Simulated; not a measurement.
# 2H-WSSe monolayer in a perpendicular field, part 2 of 2

What dipole does a perpendicular field induce in the 2H-WSSe monolayer, and does the gap follow? A positive field points along +c.

Plane-wave DFT, PBE-D3(BJ), built-in PAW (set soft_1); PAW set soft_1.

So far. Step 2 (Relaxing the slab): The lattice constant a goes from 3.250 to 3.221 Å.

### Step 3. Single point, field 0

A sawtooth potential applies the field, turning back in the middle of the vacuum. With the dipole correction the typed value is the field outside the slab. The induced dipole is small, so the SCF threshold is tight.

The cell differs from the one that the last finished run ended in (c 38.205 → 21.261 Å).

Input file input.yaml:

```yaml
crystal:
  lattice:
    - [3.2213320949, 0.0, 0.0]
    - [-1.6106660475, 2.7897554282, 0.0]
    - [0.0, 0.0, 21.2610026481]
  atoms:
    - { symbol: Se, position: [0.3333333333, 0.6666666667, 0.4233102337] }
    - { symbol: W, position: [0.0, 0.0, 0.504127155] }
    - { symbol: S, position: [0.3333333333, 0.6666666667, 0.5766897663] }
kpoints:
  mp_grid: { grid: [18, 18, 1] }
  band_path:
    path: [[0, 0, 0], [0.5, 0, 0], [0.33333333, 0.33333333, 0], [0, 0, 0]]
    npoints: 16
hamiltonian:
  xc: pbe
  dispersion: d3bj
  pseudopotentials: { kind: paw, paw: { folder: soft_1 } }
scf:
  occupations: { method: fermi_dirac, width: 0.02585 }
  convergence: { dr2_threshold: 1.0e-10 }
efield:
  axis: 3
  dipole_correction: true
  ramp_position: 0.97
  ramp_width: 0.06
  amplitude: 0
output:
  dos: { projected: true, e_range: [-6, 5] }
  write_potential: true
  write_density: true
  volumetric_format: npy
  elf: true
```

Run with:

```sh
$ dft run input.yaml --threads 2 --pin off --max-ram 3072MiB --backend cpu --events-out ev --progress --plain --runs-dir out
```

Numbers of over 12 decimals in the logs are rounded to 6 here.

Output:

```text
[...]
Crystal: 3 atoms, lattice volume = 191.067 Å³
Basis set: ecut = 420 eV, 3803 PW (Γ)
Bands: 22, of which v1, the nominal top of the filled ones, is band 18 counted from 1 (17 counted from 0)
Symmetry: 6 space group operations
[...]
k-points: 37 of 324 (time reversal used)
[...]
SCF iter   1: F=—  HF=-16760.475050 eV  |F-HF|=—  |Δ(HF+E_count)|=         —  Δρ=2.24e-2  dr2=1.48e0  ethr=3.10e-3  p=0.000 e·Å  D=4.67e-8 V/Å  ΔV_dip=-0.00 eV  dr2_dipole=8.38e-2  V_vac-E_F(+/−)=5.72/5.72 eV  ⟨swp⟩=10.9  Hψ=5325  notcnv=0
efield: sawtooth ramp at fractional position 0.9700 (set: `efield.ramp_position`, or a place that a band, a saddle search or an elastic batch's reference lends), width 0.0600; the density the first Hamiltonian is built on has a dipole p = 0.000 e·Å; the dipole correction subtracts the counter field D = 4.67e-8 V/Å, which shifts the + side's vacuum level by -0.00 eV against the − side's; the planar-averaged density in the ramp window peaks in size at 8.4e-6 e/Å³
[...]
SCF iter   2: F=—  HF=-16760.854655 eV  |F-HF|=—  |Δ(HF+E_count)|=   3.80e-1  Δρ=1.87e-2  dr2=6.79e0  ethr=3.10e-3  p=-0.210 e·Å  D=-1.99e-1 V/Å  ΔV_dip=4.24 eV  dr2_dipole=1.80e0  V_vac-E_F(+/−)=6.38/2.14 eV  ⟨swp⟩=5.3  Hψ=2209  notcnv=0  recentre
[...]
SCF iter  14: F=-16760.088768 eV  HF=-16760.088768 eV  |F-HF|=3.64e-12  |Δ(HF+E_count)|=  5.09e-11  Δρ=6.63e-8  dr2=3.44e-11  ethr=1.00e-12  p=-0.037 e·Å  D=-3.49e-2 V/Å  ΔV_dip=0.74 eV  dr2_dipole=7.21e-12  V_vac-E_F(+/−)=4.88/4.14 eV  ⟨swp⟩=3.7  Hψ=2250  notcnv=0
SCF 1 converged in 14 iterations: F = -16760.088768 eV  dr2 = 3.44e-11
[...]
NSCF: frozen V_eff on 49 k-points
efield: sawtooth ramp at fractional position 0.9700 (kept from the solve that this one continues, or follows in the run), width 0.0600; the density the first Hamiltonian is built on has a dipole p = -0.037 e·Å; the dipole correction subtracts the counter field D = -3.49e-2 V/Å, which shifts the + side's vacuum level by +0.74 eV against the − side's; the planar-averaged density in the ramp window peaks in size at 8.4e-6 e/Å³
[...]
SCF converged after 14 iterations
Free energy (F): -16760.088768 eV
[...]
Internal energy: -16760.088768 eV  (E = F + TS)
E sigma→0 (E₀):  -16760.088768 eV
Fermi energy:    0.577568 eV
Dipole field:    D = -0.034847 V/Å  (p = -0.036796 e·Å, saw-weighted, corrected)
Work function:   Φ+ = 4.8828 eV   Φ− = 4.1419 eV
Levels:          The Fermi level and band energies are counted from a zero that moves with the ramp; work functions are not
[...]
--- Band table (eV; the first three rows and the last of 37) ---
  k-point 0: bands = [... 14 lower, -2.6115, -1.5153, -1.5153, -0.4543, 2.6733, 2.6733, 2.9148, 2.9148]
  k-point 1: bands = [... 14 lower, -2.6608, -1.5880, -1.5302, -0.4666, 2.5987, 2.6984, 2.7271, 2.8943]
  k-point 2: bands = [... 14 lower, -2.8171, -1.7661, -1.5908, -0.5309, 2.2516, 2.5032, 2.6544, 3.0547]
  k-point 36: bands = [... 14 lower, -4.1018, -3.6027, -2.6793, -0.3021, 1.5114, 2.7629, 3.5150, 5.0335]
```

Elapsed: 17 s, on 2 threads of Arm Neoverse V1, shared host; peak memory 0.48 GiB; 34 s of CPU time.

In the SCF lines HF is the Harris–Foulkes energy and dr2 the Hartree energy of the density residual, in eV; the loop may stop once dr2 is under the threshold and the program's other checks hold. Hψ counts applications of the Hamiltonian.

Numbers from this step:

| Quantity | Value |
| --- | --- |
| gap on the k-mesh | 1.794 eV |
| dipole along the normal | -0.03680 e·Å |
| gap along the path | 1.794 eV |
| smallest direct gap along the path | 1.813 eV |
| step between the vacuum levels | 0.7409 eV |
| ionisation energy, upper face | 5.762 eV |
| electron affinity, upper face | 3.968 eV |
| ionisation energy, lower face | 5.022 eV |
| gap, the smaller of path and mesh | 1.794 eV |

Running mean over a fixed 2.5 Å (it still follows the layers) of the planar mean; the ramp of the sawtooth is left out. Table of electron's electrostatic potential energy less the Fermi level by z:

| z (Å) | electron's electrostatic potential energy less the Fermi level (eV) |
| --- | --- |
| 3.0 | 4.14 |
| 3.5 | 4.14 |
| 4.0 | 4.14 |
| 4.5 | 4.14 |
| 5.0 | 4.14 |
| 5.5 | 4.13 |
| 6.0 | 4.10 |
| 6.5 | 3.96 |
| 7.0 | 3.32 |
| 7.5 | 1.74 |
| 8.0 | 0.0311 |
| 8.5 | -1.95 |
| 9.0 | -4.34 |
| 9.5 | -7.35 |
| 10.0 | -9.31 |
| 10.5 | -10.1 |
| 11.0 | -10.8 |
| 11.5 | -10.6 |
| 12.0 | -7.86 |
| 12.5 | -4.39 |
| 13.0 | -1.73 |
| 13.5 | 1.03 |
| 14.0 | 3.52 |
| 14.5 | 4.60 |
| 15.0 | 4.82 |
| 15.5 | 4.87 |
| 16.0 | 4.88 |
| 16.5 | 4.88 |
| 17.0 | 4.88 |
| 17.5 | 4.88 |
| 18.0 | 4.88 |

The density of states has structure finer than the step of the table below, so its rows give means over 0.2 eV, whole bins alone (the curve runs from -6 to 1.99 eV). Peaks (eV: height): -5.42: 6.57, -5.15: 11.4, -4.21: 6.23, -3.05: 7.25, -1.59: 6.03, 1.69: 6.83, 1.94: 7.86.

Table of density of states by energy, zero at the Fermi level of the run, which the smearing sets inside the gap; means over each step:

energy (eV), density of states (states/eV a cell) and a bar:
```
     -5.8        1.0 #######
     -5.6        0.9 ######
     -5.4        2.4 ################
     -5.2        4.2 ############################
     -5.0        3.6 ########################
     -4.8        0.8 #####
     -4.6        1.2 ########
     -4.4        2.6 #################
     -4.2        4.2 ############################
     -4.0        2.7 ##################
     -3.8        1.8 ############
     -3.6        1.7 ###########
     -3.4        2.5 ################
     -3.2        1.4 #########
     -3.0        4.1 ###########################
     -2.8        3.2 #####################
     -2.6        2.8 ##################
     -2.4        2.9 ###################
     -2.2        2.6 #################
     -2.0        0.7 #####
     -1.8        1.5 ##########
     -1.6        3.6 ########################
     -1.4        2.3 ################
     -1.2        1.7 ###########
     -1.0        1.0 #######
     -0.8        0.0 
     -0.6        0.0 
     -0.4        0.0 
     -0.2        0.0 
      0.0        0.0 
      0.2        0.0 
      0.4        0.0 
      0.6        0.0 
      0.8        0.0 
      1.0        1.7 ###########
      1.2        3.0 ####################
      1.4        2.4 ################
      1.6        2.7 ##################
      1.8        4.5 ##############################
```

Projected DOS per atom over height of the atomic layer and energy from the Fermi level. Layers: Se W S from below.

Ten even steps from '0' (0.00 states/eV) to '9' (2.90 states/eV), each cell a mean:
```
292
140
240
000
000
000
000
000
020
152
121
321
422
524
222
122
233
324
111
445
211
101
```
Columns: height of the atomic layer (Å) from 9 to 12.3 (not evenly spaced); rows upwards: energy from the Fermi level (eV) from -5.96 to 1.96.

Electronic bands along the path, in eV, zero at the Fermi level of the run, which the smearing sets inside the gap:

| point | band 15 | band 16 | band 17 | band 18 | band 19 | band 20 | band 21 | band 22 |
| --- | --- | --- | --- | --- | --- | --- | --- | --- |
| Γ | -3.19 | -2.09 | -2.09 | -1.03 | 2.10 | 2.10 | 2.34 | 2.34 |
| halfway | -3.45 | -2.63 | -2.43 | -1.72 | 1.16 | 1.67 | 2.24 | 3.22 |
| M | -4.07 | -3.07 | -1.84 | -1.81 | 1.86 | 2.15 | 2.99 | 3.73 |
| halfway | -4.26 | -3.59 | -3.06 | -1.24 | 1.54 | 2.44 | 2.77 | 3.65 |
| K | -4.68 | -4.18 | -3.26 | -0.88 | 0.93 | 2.19 | 2.94 | 4.46 |
| halfway | -4.20 | -2.93 | -2.32 | -1.59 | 0.91 | 1.75 | 2.07 | 3.56 |
| Γ | -3.19 | -2.09 | -2.09 | -1.03 | 2.10 | 2.10 | 2.34 | 2.34 |

Electrostatic potential energy in the ca plane at fractional y = 0.667, with atoms of Se and S within 0.2 Å of it. With pseudopotentials it is smooth inside the atoms' cores, unlike the true potential.

Values in eV, 5 rows by 16 columns, each cell a mean:
```
  5   5   5   5   5   5   3   1 -10 -13   1   4   5   5   5   5
  5   5   5   5   5   5   1  -6  -6  -8  -4   2   5   5   5   5
  5   5   5   5   5   4  -8 -10  -6  -5 -27  -9   5   5   5   5
  5   5   5   5   5   4  -9  -3  -7  -6 -29 -12   5   5   5   5
  5   5   5   5   5   4  -3 -12  -5  -5 -13  -1   5   5   5   5
```
Columns run along c (16.0 Å, from fractional 0.09 to 0.84 of the cell; values clipped at the 3rd and 97th percentile), rows up along a (3.2 Å). Atoms in or near the plane, at fractional coordinates: Se at (0.42, 0.33), S at (0.58, 0.33).

Valence density in the ca plane at fractional y = 0.667, with atoms of Se and S within 0.2 Å of it. It is the smooth field of the valence electrons, not physical close to the nuclei.

Values in e/Å³, 5 rows by 16 columns, each cell a mean:
```
 0  0  0  0  0  0  0  0  0  1  0  0  0  0  0  0
 0  0  0  0  0  0  0  0  0  0  0  0  0  0  0  0
 0  0  0  0  0  0  1  8  0  0  1  1  0  0  0  0
 0  0  0  0  0  0  1 18  1  1  1  1  0  0  0  0
 0  0  0  0  0  0  0  1  0  0  1  0  0  0  0  0
```
Columns run along c (16.0 Å, from fractional 0.09 to 0.84 of the cell), rows up along a (3.2 Å). Atoms in or near the plane, at fractional coordinates: Se at (0.42, 0.33), S at (0.58, 0.33).

ELF in the ca plane at fractional y = 0.667, with atoms of Se and S within 0.2 Å of it. It is the smooth field of the valence electrons, not physical close to the nuclei.

Ten even steps from '0' (0.00) to '9' (0.94), each cell a mean:
```
00000000000000000123332233223321000000000000
00000000000000000112331133112211000000000000
00000000000000024567764222257776421000000000
00000000000001358887677422587789863100000000
00000000000002479984246423672179985210000000
00000000000002579984146423661169986310000000
00000000000001368987677422587689974100000000
00000000000000125677775322367877531000000000
```
Columns run along c (16.0 Å, from fractional 0.09 to 0.84 of the cell), rows up along a (3.2 Å). Atoms in or near the plane, at fractional coordinates: Se at (0.42, 0.33), S at (0.58, 0.33).

The gap is 1.79 eV, with the valence edge 5.76 eV and the conduction edge 3.97 eV under the upper vacuum level. Spin-orbit coupling, left out in this run, matters for the bands of elements this heavy.

### Step 4. Atoms held, field 0.1 V/Å

input.yaml: that of step 3 with these lines changed.

```diff
@@ -24,7 +24,6 @@
   dipole_correction: true
-  ramp_position: 0.97
-  ramp_width: 0.06
-  amplitude: 0
+  ramp_position: 0.9412
+  ramp_width: 0.1105
+  amplitude: 0.1
 output:
-  dos: { projected: true, e_range: [-6, 5] }
   write_potential: true
@@ -32,2 +31 @@
   volumetric_format: npy
-  elf: true
```

Output:

```text
[...]
Crystal: 3 atoms, lattice volume = 191.067 Å³
Basis set: ecut = 420 eV, 3803 PW (Γ)
Bands: 22, of which v1, the nominal top of the filled ones, is band 18 counted from 1 (17 counted from 0)
Symmetry: 6 space group operations
[...]
k-points: 37 of 324 (time reversal used)
[...]
--- Band table (eV; the first three rows and the last of 37) ---
  k-point 0: bands = [... 14 lower, -2.6154, -1.5140, -1.5140, -0.4448, 2.6799, 2.6799, 2.9128, 2.9128]
  k-point 1: bands = [... 14 lower, -2.6634, -1.5869, -1.5303, -0.4569, 2.6049, 2.6952, 2.7348, 2.8913]
  k-point 2: bands = [... 14 lower, -2.8116, -1.7658, -1.5933, -0.5213, 2.2466, 2.5116, 2.6580, 3.0558]
  k-point 36: bands = [... 14 lower, -4.0991, -3.5991, -2.6757, -0.3007, 1.5137, 2.7650, 3.5156, 5.0347]
[key lines of the parts left out:]
SCF converged after 15 iterations
Free energy (F): -16760.086419 eV
Fermi energy:    0.577560 eV
Dipole field:    D = -0.009644 V/Å  (p = -0.010183 e·Å, saw-weighted, corrected)
```

It took 18 s on 2 threads; peak memory 0.46 GiB; 35 s of CPU time.

The dipole is -0.0102 e·Å, 0.0266 e·Å from its value without field, and the gap 1.791 eV.

### Step 5. Atoms held, field -0.1 V/Å

input.yaml: that of step 4 with these lines changed.

```diff
@@ -26,3 +26,3 @@
   ramp_width: 0.1105
-  amplitude: 0.1
+  amplitude: -0.1
 output:
```

Output:

```text
[...]
Crystal: 3 atoms, lattice volume = 191.067 Å³
Basis set: ecut = 420 eV, 3803 PW (Γ)
Bands: 22, of which v1, the nominal top of the filled ones, is band 18 counted from 1 (17 counted from 0)
Symmetry: 6 space group operations
[...]
k-points: 37 of 324 (time reversal used)
[...]
--- Band table (eV; the first three rows and the last of 37) ---
  k-point 0: bands = [... 14 lower, -2.6034, -1.5122, -1.5122, -0.4595, 2.6710, 2.6710, 2.9212, 2.9212]
  k-point 1: bands = [... 14 lower, -2.6540, -1.5847, -1.5258, -0.4718, 2.5962, 2.7059, 2.7237, 2.9018]
  k-point 2: bands = [... 14 lower, -2.8183, -1.7620, -1.5840, -0.5359, 2.2599, 2.4994, 2.6550, 3.0581]
  k-point 36: bands = [... 14 lower, -4.1002, -3.6018, -2.6783, -0.2991, 1.5134, 2.7652, 3.5186, 5.0365]
[key lines of the parts left out:]
SCF converged after 14 iterations
Free energy (F): -16760.093778 eV
Fermi energy:    0.581778 eV
Dipole field:    D = -0.060044 V/Å  (p = -0.063400 e·Å, saw-weighted, corrected)
```

Wall time 18 s (2 threads); peak memory 0.46 GiB; 35 s of CPU time.

The dipole is -0.0634 e·Å, -0.0266 e·Å from its value without field, and the gap 1.797 eV.

### Step 6. Response, atoms held

This step: plane-wave DFT, PBE-D3(BJ), built-in PAW (set soft_1); response to a field along the normal, atoms held; PAW set soft_1.

The dipoles give the slope, and the difference of two potentials shows where the field is screened.

Numbers from this step:

```yaml
equivalent_conductor_thickness_p_eps_0ae: 5.358 Å
distance_between_the_outer_atoms: 3.261 Å
```

Table of dipole of the cell by applied field:

| applied field (V/Å) | dipole of the cell (e·Å) |
| --- | --- |
| -0.1000 | -0.0634 |
| 0.0000 | -0.0368 |
| 0.1000 | -0.0102 |

Local field over the applied field, running mean. From the potentials at -0.1 and 0.1 V/Å; running mean over 2.5 Å. Local field over applied field against z:

z (Å), local field over applied field and a bar:
```
     4.13      0.999 ##############################
     4.43      0.999 ##############################
     4.87      0.996 ##############################
     5.17      0.993 ##############################
     5.61      0.982 #############################
     5.91      0.967 #############################
     6.20      0.942 ############################
     6.64      0.873 ##########################
     6.94      0.801 ########################
     7.23      0.711 #####################
     7.68      0.560 ################
     7.97      0.455 #############
     8.42      0.300 ########
     8.71      0.208 #####
     9.01      0.137 ###
     9.45      0.075 #
     9.74      0.056 #
    10.04      0.046 
    10.48      0.039 
    10.78      0.041 
    11.22      0.058 #
    11.52      0.073 #
    11.81      0.099 ##
    12.25      0.177 ####
    12.55      0.256 #######
    12.85      0.351 ##########
    13.29      0.507 ###############
    13.58      0.611 ##################
    14.03      0.756 ######################
    14.32      0.839 #########################
    14.62      0.902 ###########################
    15.06      0.957 #############################
    15.36      0.976 #############################
    15.65      0.987 ##############################
    16.09      0.995 ##############################
    16.39      0.997 ##############################
    16.83      0.999 ##############################
    17.13      1.000 ##############################
```

Electrons, planar mean, per unit field. Induced electron density against z:

| z (Å) | induced electron density (e/Å³ per V/Å) |
| --- | --- |
| 4.13 | 3.0e-6 |
| 4.58 | 8.3e-6 |
| 5.02 | 2.3e-5 |
| 5.46 | 6.0e-5 |
| 5.91 | 1.5e-4 |
| 6.35 | 3.7e-4 |
| 6.79 | 8.7e-4 |
| 7.23 | 0.00186 |
| 7.68 | 0.00322 |
| 8.12 | 0.00332 |
| 8.56 | 0.00123 |
| 9.01 | 8.5e-4 |
| 9.45 | 6.3e-4 |
| 9.89 | -7.0e-4 |
| 10.34 | -4.2e-4 |
| 10.93 | 3.2e-4 |
| 11.37 | 4.1e-4 |
| 11.81 | -5.2e-4 |
| 12.25 | -9.9e-4 |
| 12.70 | -0.00171 |
| 13.14 | -0.00360 |
| 13.58 | -0.00287 |
| 14.03 | -0.00149 |
| 14.47 | -6.5e-4 |
| 14.91 | -2.7e-4 |
| 15.36 | -1.1e-4 |
| 15.80 | -4.1e-5 |
| 16.24 | -1.5e-5 |
| 16.68 | -5.6e-6 |
| 17.13 | -2.0e-6 |

The smaller of the gaps on the path and on the k-mesh, counted as 0 under 0.03 eV. The gap by applied field:

| applied field (V/Å) | gap (eV) |
| --- | --- |
| -0.1000 | 1.80 |
| 0.0000 | 1.79 |
| 0.1000 | 1.79 |

By hand: between -0.1 and 0.1 V/Å the dipole changes by 0.05322 e·Å, a slope of 0.2661 e·Å²/V. A perfect conductor of thickness t has p = ε₀AEt, so t = 180.95 × 0.2661 / 8.987 = 5.36 Å (e/ε₀ = 180.95 V·Å, A in Å²).

The induced dipole is that of a conductor 5.36 Å thick.

### Step 7. Results

* gap without field: 1.79 eV
* ionisation energy, upper face: 5.76 eV
* electron affinity, upper face: 3.97 eV
* step between the vacuum levels: 0.741 eV
* equivalent conductor thickness, atoms held: 5.36 Å

The induced dipole equals that of a perfect conductor 5.36 Å thick, while the outer atoms lie 3.26 Å apart; an out-of-plane ε follows only once a thickness t is chosen, by 1 − 1/ε = 5.36 Å / t. The two faces differ: the vacuum level above lies 0.74 eV higher than the one below. The gap stays within 0.01 eV of 1.79 eV over the fields run, up to 0.1 V/Å in size. Semilocal functionals give gaps that are too small, and excitons are not included. Spin-orbit coupling is left out, which matters for the bands of elements this heavy.

[Logs are printed without paths, hosts, clocks, repeated set-up lines and the standing remarks that a program may print on its own settings, such as how far it seeks lower states.]

[Hosts, paths, dates, database ids (printed as entryN), source tags and the programs' standing remarks are cut or masked in the printed files.]

[Maps of the electrostatic potential energy from the program leave out the sawtooth potential of an applied field or a dipole correction, so their vacuum need not be flat; planar profiles and work functions include it.]
